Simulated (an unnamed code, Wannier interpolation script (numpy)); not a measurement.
# 2H CrFI monolayer: anomalous Hall and Nernst conductivities from Wannier functions, part 2 of 3

Wanted: a Wannier model of 2H CrFI monolayer with spin–orbit coupling, checked against the run, and its Hall response.

unnamed code; PBE with U = 1.75 eV on Cr, plane waves, spinors with spin–orbit coupling; Wannier interpolation.

So far. Step 4 (SCF on spinors): The run ends ferromagnetic, in the typed pattern. Step 5 (Topological invariants): The lowest 28 bands and the next ones touch, or come too close for this mesh to tell, so no index of the whole zone is read.

## Step 7: Interpolation on dense meshes

Level of this step: Wannier interpolation of PBE+U plane-wave DFT on spinors with spin-orbit coupling, norm-conserving fully relativistic potentials; rigid bands, intrinsic parts; majority spin along the axis (Wannier interpolation script (numpy)).

The Berry curvature peaks sharply where spin–orbit coupling splits states near the Fermi energy, so the sum is repeated on finer meshes, and a temperature smooths the occupation step.

A script picks the subspace from the projections, lowers the spread by a short descent, and takes spin and orbital operators from the orthonormalised projections. Pairs of states closer than 0.02 eV are damped in the spin and orbital sums (the key broadening serves the optics alone). Meshes are rounded to multiples of the Wannier mesh, and the results are averaged over the point group, which imposes its zeros and equalities. The tops of the windows are set anew from the energies on the Wannier mesh. The cell holds 16.0 Å along the normal, vacuum included. Logs give S/cm of that cell; tables and results give the sheet's conductance, and components with a current or field along the normal have no meaning. The axis is that of the majority spin, which the programs print as a positive magnetization.

Contents of berry.in:

```
seed = w
model = projections
fermi_energy = -0.90502
temperature = 300
threads = 4
electrons = 20
moments = 0.000 0.000 3.558  -0.000 0.000 0.200  -0.000 -0.000 -0.141
meshes = 50 50 1  110 110 1  170 170 1
reduce_mesh = true
outer_window = -23.87 9.34
frozen_window = -23.87 2.09
subspace_iterations = 15
spread_steps = 150
start = atomic
broadening = 0.1
plane = -0.5 -0.5 -0.0  1 0 0  0 1 0
plane_points = 61
node_window = 0.2
node_mesh = 14
tight_binding_limit = true
bands_file = bands.tsv
path = 0 0 0  0.5 0 0  0.33333333 0.33333333 0  0 0 0
check_window = 1.5
```

Launch:

```
$ python berry.py berry.in
```

Log:

```text
Wannier interpolation of Berry-phase quantities

 bands 54, functions 28, k-points 25 (5 5 1), neighbours 8
 states in the outer window: 43 to 45; frozen: 21 to 23
 subspace: Omega_I = 27.1995 A^2 after 15 iterations; least singular value of the projections 4.32e-01; spread descent 150 steps; share on the trial orbitals 0.9903
 total spread 31.7395 A^2
   n      centre (A)                     spread (A^2)
   1    0.0004    0.0054    8.8265     3.1495
   2    0.0001    0.0119    8.6129     3.1528
   3   -0.0001    0.0148    8.3006     0.7881
   4    0.0023    0.0531    8.2420     1.5274
   5   -0.0001   -0.0012    8.2973     0.7389
   6    0.0001    0.0027    8.3233     0.8391
[...]
sums are averaged over 6 operations of the point group (3 with time reversal)
 Fermi level of the model for 20 electrons at 300 K: -0.8639 eV (+41 meV from the typed one)

 bands on the path within 1.5 eV of the Fermi level: miss against the run's own, r.m.s. 10.6 meV, largest 39 meV (428 levels)
 model ready after 4 s

 anomalous Hall conductivity at the Fermi level (S/cm)
   mesh            T = 0: yz          zx          xy    |  T: yz          zx          xy       seconds   points summed
   50   50    1          0.0         0.0       261.4  |         0.0         0.0       248.5       1.0      2500
  110  110    1          0.0         0.0       256.5  |         0.0         0.0       244.8       0.9      2300
  170  170    1          0.0         0.0       258.6  |         0.0         0.0       245.0       2.0      5250
 mesh 50 50 1: spin Hall z:xy x:yz y:zx    -117.9       0.1       7.0; orbital     260.3     -60.2      77.6; Nernst   0.000   0.000   0.704
 mesh 110 110 1: spin Hall z:xy x:yz y:zx    -116.1       0.1       7.2; orbital     258.2     -60.2      77.5; Nernst   0.000   0.000   0.664
 mesh 170 170 1: spin Hall z:xy x:yz y:zx    -116.2       0.1       7.1; orbital     258.4     -60.2      77.5; Nernst   0.000   0.000   0.668
 without the off-diagonal position elements, mesh 110 110 1, at T:         0.0         0.0       235.3
 largest part removed by the averaging on the shifted mesh 50 50 1 (noise of model and mesh): ahc 0, shc 0, ohc 1

 at the Fermi level, T = 300 K: states below 20.000, density of states 0.967 /eV a cell
 anomalous Nernst conductivity yz zx xy (A/(m K)):     0.000     0.000     0.668
 plasma energies xx yy zz (eV):    0.879    0.879    0.000
 spin moment of the model (muB):    0.000    0.000    3.964
 orbital moment about the atoms (muB):   0.0000   0.0000   0.2149
 spin Hall conductivity ((hbar/e) S/cm); rows current, columns field
   x       -16.2        0.0        0.0
             0.0       16.2        0.1
             0.0       -7.1        0.0
   y         0.0       16.2       -0.1
            16.2        0.0        0.0
             7.1        0.0        0.0
   z         0.0     -116.2        0.0
           116.2        0.0        0.0
             0.0        0.0        0.0
 orbital (atom-centred) Hall conductivity ((hbar/e) S/cm); rows current, columns field
   x        -7.1        0.0        0.0
             0.0        7.1      -60.2
             0.0      -77.5        0.0
   y         0.0        7.1       60.2
             7.1        0.0        0.0
            77.5        0.0        0.0
   z         0.0      258.4        0.0
          -258.4        0.0        0.0
             0.0        0.0        0.0
 Berry curvature dipole D_ab:   0.0000   0.0037   0.0000  -0.0037   0.0000   0.0000   0.0000   0.0000   0.0000

[...]
curvature map on 61 x 61 points: largest |Omega| x y z (A^2)        4.1        4.8       30.5

 touching points of neighbouring bands within 0.2 eV: 0 found (0 s; the search isn't exhaustive)
    k (fractional)              lower band  E-EF (eV)  Chern number

 done after 10 s
```

Run time: 11 s. Hardware: 4 threads of Arm Neoverse V1, shared host; peak memory 0.14 GiB; 25 s of CPU time.

Counting electrons on the dense mesh moves the Fermi energy by +41 meV from the typed one; the mesh and smearing of the self-consistent run and the miss of the model all enter. All sums of the script use the moved value.

The model follows the run's bands within 1.5 eV of the Fermi energy to 11 meV r.m.s. and 39 meV at worst, inside the 50 and 400 meV that were set as limits.

Wannier model against the run's bands. The electronic bands at the labelled points (eV, zero at the Fermi level of the self-consistent run; # counts the bands kept):

```csv
point,#13,#14,#15,#16,#17,#18,#19,#20
Γ,-0.67,-0.41,-0.02,0.31,0.94,1.81,2.60,3.84
0.53 of the way,-1.17,-0.88,-0.74,-0.46,0.41,3.09,3.41,3.74
M,-1.63,-1.22,-0.98,-0.12,0.41,2.71,4.00,4.25
0.47 of the way,-1.67,-1.33,-0.91,-0.17,0.22,3.15,4.01,4.20
K,-1.69,-1.41,-0.83,-0.06,0.01,3.58,4.08,4.18
0.47 of the way,-1.66,-0.97,-0.78,-0.67,0.34,3.20,3.83,3.86
Γ,-0.67,-0.41,-0.02,0.31,0.94,1.81,2.60,3.84
```

The same for DFT:

```csv
point,#13,#14,#15,#16,#17,#18,#19,#20
Γ,-0.67,-0.41,-0.02,0.31,0.94,1.81,2.60,3.78
M,-1.64,-1.22,-0.98,-0.13,0.41,2.69,3.38,3.62
K,-1.69,-1.42,-0.84,-0.03,0.01,3.09,3.77,4.15
Γ,-0.67,-0.41,-0.02,0.31,0.94,1.81,2.60,3.78
```

On the meshes from coarse to fine the Hall conductance at 300 K reads 1.026, 1.010 and 1.011 e²/h. The last step changes it by under 1 %, so at the Fermi energy the sum has settled for this model.

On the meshes from coarse to fine the spin Hall component z:xy at 300 K reads -0.487, -0.479 and -0.480 (hbar/e) e²/h. The last step changes it by under 1 %, so at the Fermi energy the sum has settled for this model.

T = 300 K, mesh [170, 170, 1]. Anomalous Hall conductivity, xy against shift of the Fermi energy, zero at the neutral filling:

```csv
shift of the Fermi energy (eV),"anomalous Hall conductivity, xy (e²/h)"
-1.50,0.58
-1.35,0.65
-1.20,0.605
-1.05,0.556
-0.95,0.482
-0.80,0.101
-0.65,-0.035
-0.50,0.529
-0.35,0.379
-0.20,1.27
-0.05,1.16
0.00,1.01
0.05,0.782
0.20,-0.116
0.35,-0.387
0.50,-0.319
0.65,-0.137
0.80,-0.025
0.95,0
1.05,0
1.20,0
1.35,0
1.50,0
```

Bands and moments of 0 K. Anomalous Nernst conductivity, xy against T:

```csv
T (K),"anomalous Nernst conductivity, xy (nA/K)"
50,0.16
100,0.299
150,0.461
200,0.649
300,1.07
400,1.48
500,1.81
```

T = 300 K, mesh [170, 170, 1]. Spin Hall conductivity, z:xy against shift of the Fermi energy, zero at the neutral filling:

shift of the Fermi energy (eV), spin Hall conductivity, z:xy ((hbar/e) e²/h) and a bar from the least value:
```
    -1.50      0.280 #####################
    -1.40      0.238 ####################
    -1.30      0.256 ####################
    -1.20      0.298 #####################
    -1.10      0.327 ######################
    -1.00      0.347 #######################
    -0.90      0.421 ########################
    -0.80      0.679 ##############################
    -0.65      0.479 ##########################
    -0.55      0.173 ###################
    -0.45      0.085 #################
    -0.35     -0.064 #############
    -0.25     -0.444 #####
    -0.15     -0.655 
    -0.05     -0.558 ##
     0.00     -0.480 ####
     0.05     -0.362 #######
     0.15     -0.037 ##############
     0.25      0.149 ##################
     0.35      0.203 ###################
     0.45      0.187 ###################
     0.55      0.130 ##################
     0.65      0.069 ################
     0.80      0.013 ###############
     0.90      0.002 ###############
     1.00      0.001 ###############
     1.10      0.001 ###############
     1.20      0.001 ###############
     1.30      0.001 ###############
     1.40      0.001 ###############
     1.50      0.001 ###############
```

The orbital current is built from atom-centred L of all projected shells; its size, and at times its sign, hang on that choice and on the model.

T = 300 K, mesh [170, 170, 1]. The orbital Hall conductivity, z:xy by shift of the Fermi energy, zero at the neutral filling:

```csv
shift of the Fermi energy (eV),"orbital Hall conductivity, z:xy ((hbar/e) e²/h)"
-1.50,1.59
-1.40,1.43
-1.35,1.21
-1.25,0.848
-1.20,0.745
-1.10,0.647
-1.00,0.623
-0.95,0.643
-0.85,0.716
-0.75,0.425
-0.70,0.193
-0.60,0.166
-0.55,0.071
-0.45,0.267
-0.35,0.59
-0.30,0.834
-0.20,1.12
-0.10,1.06
-0.05,1.05
0.00,1.07
0.05,1.06
0.10,1.02
0.20,0.899
0.30,0.662
0.35,0.498
0.45,0.207
0.55,0.033
0.60,-0.024
0.70,-0.09
0.75,-0.105
0.85,-0.121
0.95,-0.127
1.00,-0.128
1.10,-0.128
1.20,-0.128
1.25,-0.128
1.35,-0.128
1.40,-0.128
1.50,-0.128
```

Sign(Ω) log10(1 + |Ω|/Å²), Ω along z of the filled states over k along [1.0, 0.0, 0.0] and k along [0.0, 1.0, 0.0].

Ten even steps from '0' (-1.23) to '9' (1.07), each cell a mean:
```
432000121100124432123344321234
333210023200123332111233211112
233332115531233332211126620012
233443322441233443322128773122
444444444323344444444334786333
555555455678765545555543322234
456655456789987655556654310123
345555446789998765455654321012
234555446789657886545554432112
233444556788555588765444433222
433344456788556557876544443344
443333446789655655798654433334
121122334689965555599864332211
000000111368999787999984211000
000000024425778888888773254200
223332114542456666666664235521
245555421211345555555554321312
235666642100234455555544432001
024566653100123445555554433200
001356653200123344556654433320
100124543100123333445655433332
420001232100134432234554322334
```
Columns: k along [1.0, 0.0, 0.0] from -0.5 to 0.5; rows upwards: k along [0.0, 1.0, 0.0] from -0.5 to 0.5.

## Step 8: The same on the program's own minimised functions

The Hall conductivity doesn't hang on the choice of functions if both span the same states, so a second set is a check.

Contents of berry.in:

```
seed = w
model = tb_file
fermi_energy = -0.90502
temperature = 300
threads = 4
electrons = 20
moments = 0.000 0.000 3.558  -0.000 0.000 0.200  -0.000 -0.000 -0.141
meshes = 50 50 1  110 110 1
all_quantities = false
reduce_mesh = true
bands_file = bands.tsv
path = 0 0 0  0.5 0 0  0.33333333 0.33333333 0  0 0 0
check_window = 1.5
```

Launch:

```
$ python berry.py berry.in
```

Log:

```text
Wannier interpolation of Berry-phase quantities

 model read from w_tb: 28 functions, 45 lattice vectors, mesh 5 5 1
 total spread 30.6388 A^2
   n      centre (A)                     spread (A^2)
   1   -0.1417    0.0823    8.2741     1.1380
   2    0.0133    0.0075    9.0867     2.7556
   3    0.1494    0.0862    8.2709     1.1632
   4    0.0004   -0.1639    8.2741     1.1389
   5    0.0143   -0.0124    8.3191     0.8110
   6   -0.0206   -0.0127    8.3107     0.7662
[...]
sums are averaged over 6 operations of the point group (3 with time reversal)
 Fermi level of the model for 20 electrons at 300 K: -0.8639 eV (+41 meV from the typed one)

 bands on the path within 1.5 eV of the Fermi level: miss against the run's own, r.m.s. 10.6 meV, largest 37 meV (428 levels)
 model ready after 0 s

 anomalous Hall conductivity at the Fermi level (S/cm)
   mesh            T = 0: yz          zx          xy    |  T: yz          zx          xy       seconds   points summed
   50   50    1          0.0         0.0       276.4  |         0.0         0.0       260.7       0.4      2500
  110  110    1          0.0         0.0       273.9  |         0.0         0.0       261.2       0.4      2300
 largest part removed by the averaging on the shifted mesh 50 50 1 (noise of model and mesh): ahc 0

 at the Fermi level, T = 300 K: states below 20.000, density of states 0.964 /eV a cell
 anomalous Nernst conductivity yz zx xy (A/(m K)):     0.000     0.000     0.727

[...]
done after 1 s
```

Elapsed: 1.6 s, on 4 threads; peak memory 0.1 GiB; 4.2 s of CPU time.

Read from the output:

- miss along the path near the Fermi energy, r.m.s.: 0.01060 eV
- total spread: 30.64 Å²

On the same mesh the Hall value goes from 1.01 to 1.08 e²/h, a change of 6.7 %. The Nernst value goes from 1.1 to 1.2 nA/K.

[end of part 2 of 3]

[Logs and program files are shortened in this print: banners, set-up blocks, solver, clock and traceback lines can be left out without a mark of their own.]

[Logs are printed without paths, hosts, clocks, repeated set-up lines and the standing remarks that a program may print on its own settings, such as how far it seeks lower states.]

[Hosts, paths, dates, database ids (printed as entryN), source tags and the programs' standing remarks are cut or masked in the printed files.]

[Where a cell is said to come from a database of computed structures, the database is the Materials Project.]

[Lattice constants of own cells that a recipe calls measured were typed without a cited source.]
